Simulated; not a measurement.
# V_N-V_Al in AlN (F-43m), charge +1, part 3 of 3

Wanted: the geometry of V_N-V_Al at charge +1 in AlN (F-43m), and the states that it brings. We take a cell of 54 host atoms with 1 N and 1 Al taken out.

Plane-wave PAW DFT, r2SCAN, HSE06 and PBE0; relaxation and single points of a defect supercell at fixed charge in a uniform background.

So far. Step 4 (Single point): Under HSE06 at the first k-point of a 2×2×2 shifted mesh, the highest filled state is spin down, spread over 11 of 52 atoms, and the lowest empty one, 1.55 eV above it, is spin down, spread over 3 of 52 atoms.

## (4) Single point (continued)

Level of this step: plane-wave PAW DFT, HSE06; single point of a supercell at fixed charge in a uniform background; PAW set soft_1.

Electrostatic potential energy in the ac plane at fractional y = 0.375, through the centre, with atoms of Al and N within 0.45 Å of it. With pseudopotentials it is smooth inside the atoms' cores, unlike the true potential.

Ten even steps from '_' (-29 eV) to '@' (13 eV), each cell a mean:
```
%%****%%@@%%****%%##++##%%%%##++**%%**++##%%%%##++##
++++++%%@@@@%%++++++++##%%@@%%##++++++++##%%@@%%**++
****##%%@@@@@@%%##****##%%@@@@%%##**++**%%%%@@@@%%##
**++**%%@@@@@@@@@@##++++##@@@@@@@@%%**++##@@@@@@@@%%
++....**@@@@@@@@@@%%--__--##%%%%%%%%--__::##%%%%%%%%
**::__::%%@@@@@@@@@@++..__++##****##==____--####****
++++====%%@@@@@@@@@@@@**==++**++++++**==..--**++++++
##++##%%@@@@@@@@@@@@@@@@%%%%**++####++**######++**%%
%%++**%%@@@@@@@@@@@@@@@@@@@@%%++**%%**++##%%%%##++##
++++**%%@@@@@@@@@@@@@@@@@@@@@@##++++++++##%%@@%%**++
****##%%@@@@@@@@@@@@@@@@@@@@@@%%##******##%%@@@@%%##
##++**%%@@@@@@@@@@@@@@@@@@@@@@@@@@%%**++##%%@@@@@@%%
##::..--%%%%%%%%%%@@@@@@@@%%%%%%%%%%--__::##%%%%%%%%
##--____==##****##%%@@@@@@%%##****##==____--##******
++++--..==**++++++**%%@@@@%%##====++++--..--**++++++
##++**####**++****++**%%%%%%##==++##++****####++**%%
%%++**%%%%##++**%%**++##%%%%%%++++####++##%%%%**++##
++++++%%%%%%##++++++++##%%@@%%##++++**++**%%%%%%**++
**++##%%%%@@%%##**++**##%%@@@@%%%%**++++##%%%%@@%%##
##++**%%@@@@%%%%%%**++**%%@@@@@@@@%%**++##%%%%@@@@%%
##::__--%%%%%%%%%%++__..++%%%%%%%%%%--__::##%%%%%%%%
##::____++##****##**..__..**##****##==____--####****
++**--..==**++++++**++::::++**++++++**==..--**++++++
##++########++##%%****######**++%%##++**######++**%%
```
Columns run along a (9.3 Å; values clipped at the 3rd and 97th percentile), rows up along c (9.3 Å). Atoms in or near the plane, at fractional coordinates: Al at (0.00, 0.00), N at (0.08, 0.09), Al at (0.00, 0.33), N at (0.08, 0.42), Al at (0.00, 0.67), N at (0.06, 0.76), Al at (0.33, 0.00), N at (0.42, 0.09), Al at (0.33, 0.33), N at (0.43, 0.76), Al at (0.67, 0.00), N at (0.75, 0.08), Al at (0.69, 0.33), N at (0.75, 0.42) and more.

## (5) Single point on the relaxed structure, PBE0

PBE0 on the same structure is run to see how far the result rests on the functional.

File qp1_M1.hyb2/input.yaml:

```yaml
crystal:
  checkpoint: "../qp1_M1.hrelax.run"
  host: checkpoint
total_charge: 1
basis:
  ecutwfc: 420
  xc_grid: 2
hamiltonian:
  xc: pbe0
  pseudopotentials: { kind: paw, paw: { folder: soft_1 } }
kpoints:
  mp_grid: { grid: [2, 2, 2], shift: [0.5, 0.5, 0.5] }
magnetization:
  spin_polarized: true
  initial_magnetization: 1
  spin_locking: { lock_magnetization: hard }
scf:
  occupations: { method: fixed }
  max_iter: 100
output:
  forces: true
  charged_corrections:
    epsilon: 4.64
    static_epsilon: 8.51
    defect_position: [0.375, 0.375, 0.541667]
  eigenvalues: true
checkpoint:
  read: "../qp1_M1.hrelax.run"
  write: "../qp1_M1.hyb2.run"
  compress: false
  write_wavefunctions: false
  write_every: 100000
```

Launch:

```bash
$ dft run input.yaml --threads 8 --pin off --max-ram 18841MiB --backend cpu --events-out ev --progress --plain --runs-dir out
```

Numbers of over 12 decimals in the logs are rounded to 6 here.

Output:

```text
[...]
Warning: checkpoint.read: hamiltonian.xc differs: saved hse06, current pbe0; the SCF iterates under this deck's functional from the saved state
Warning: checkpoint.read: where the exact-exchange loop starts from the saved orbitals it accepts no state on its first cycle, because this run solves another Hamiltonian than the state is shown to have been converged in: a small first step does not show that [...]
[...]
Crystal: 52 atoms, lattice volume = 563.102 Å³
Basis set: ecut = 420 eV, 10969 PW (Γ), exchange–correlation on 128×128×128 points (8 copies of the dense FFT grid, shifted against one another)
Bands: 156, of which v1, the nominal top of the filled ones, is band 104 counted from 1 (103 counted from 0)
Symmetry: 1 space group operations
[...]
k-points: 4 of 8 (time reversal used)
[...]
Frozen-core exchange: fock
[...]
atom   2  N     -0.03440486    -0.03222191    -0.08724119
  [... 7 atoms left out ...]
  atom  10  N      0.00327376    -0.02094387    -0.02994592
  [... 1 atom left out ...]
  atom  12  N     -0.12673151     0.14755899    -0.00470136
  [... 9 atoms left out ...]
  atom  22  N     -0.02165696     0.00537652    -0.02855925
  [... 1 atom left out ...]
  atom  24  N      0.13982203    -0.12275118    -0.01075925
  [... 2 atoms left out ...]
  atom  27  Al    -0.02833826    -0.03244070     0.02919213
  atom  28  N     -0.11102712    -0.11368446    -0.20001624
  [... 2 atoms left out ...]
  atom  31  Al     0.04820366    -0.03111512     0.07742748
  [... 6 atoms left out ...]
  atom  38  N     -0.00142538    -0.04312157    -0.02051934
  [... 4 atoms left out ...]
  atom  43  Al    -0.03093983     0.04262202     0.08218247
  atom  44  N     -0.02542620    -0.05577573    -0.07111456
  [... 8 atoms left out ...]
  max |Σ_I F_I| component: 3.20e-4 eV/Å
[...]
E_corr1          = +0.542727  (monopole, q²α_M/2εL)
[...]
--- Band table (eV; the first three rows and the last of 8) ---
[...]
[... further k-points left out ...]
[key lines of the parts left out:]
Magnetization: 1.0000 μB (104.0000 up, 103.0000 down)
Free energy (F): -24046.740320 eV
Fermi energy:    7.088858 (↑ 5.329927, ↓ 7.088858) eV
```

The job ended after 5.8 min (8 threads of Arm Neoverse V2, shared host; peak memory 9.1 GiB).

Under PBE0 at a 2×2×2 shifted mesh the largest force component on this structure is 0.20 eV/Å, so it isn't at rest in these settings. Filled and empty levels lie 1.06 eV apart.

The largest moments in the atoms' spheres: N28 0.47, N24 0.40, N12 0.39, N34 0.05, N46 0.05, N52 0.04 μB.

## (6) Summary of results

- charge: +1
- total moment: 1.00 μB, locked in the input
- energy gained in the first finished relaxation of this state as set up: 2.54 eV, from the randomly displaced start
- largest displacement from the ideal sites (HSE06): 0.24 Å, counted against the far atoms
- atoms nearest to the centre (HSE06): Al 2.52, Al 2.52, Al 2.53, N 2.55, N 2.55, N 2.60 Å
- highest filled state at the first k-point: spin down, spread over 11 of 52 atoms
- lowest empty state at the first k-point: 1.55 eV above it, spin down, spread over 3 of 52 atoms
- largest moment in an atom's sphere: 0.47 μB on N28, 2.6 Å from the centre
- largest moment in an atom's sphere: 0.47 μB on N28, 2.6 Å from the centre

What this shows: At charge +1 the cell relaxes by 2.54 eV from its start (a figure that depends in part on that start) in its first finished relaxation; after the last one (HSE06) atoms stand up to 0.24 Å from the ideal sites; at the first k-point the highest filled state is spread over 11 of 52 atoms and the lowest empty one lies 1.55 eV above it. The energy fell by 2.540 eV from the randomly displaced start; against the sites as typed, N28 ends farthest off, by 0.23 Å, once the mean shift is taken out. Under HSE06, from the first step to the last the energy fell by 0.002 eV, and the largest move was 0.012 Å (N24). Under HSE06 at a 2×2×2 shifted mesh the largest force component on this structure is 0.18 eV/Å, so it isn't at rest in these settings. Keep in mind: the structures are those of HSE06; force components of up to 0.20 eV/Å remain in a run at the final settings.

[Logs are printed without paths, hosts, clocks, repeated set-up lines and the standing remarks that a program may print on its own settings, such as how far it seeks lower states.]

[Hosts, paths, dates, database ids (printed as entryN), source tags and the programs' standing remarks are cut or masked in the printed files.]

[A defect's name tells the site on which it was built; relaxed atoms can leave that site.]

[For some hosts the program warned that the k-mesh of the response run may be too coarse for force constants and the static dielectric constant; such warnings are not shown here.]
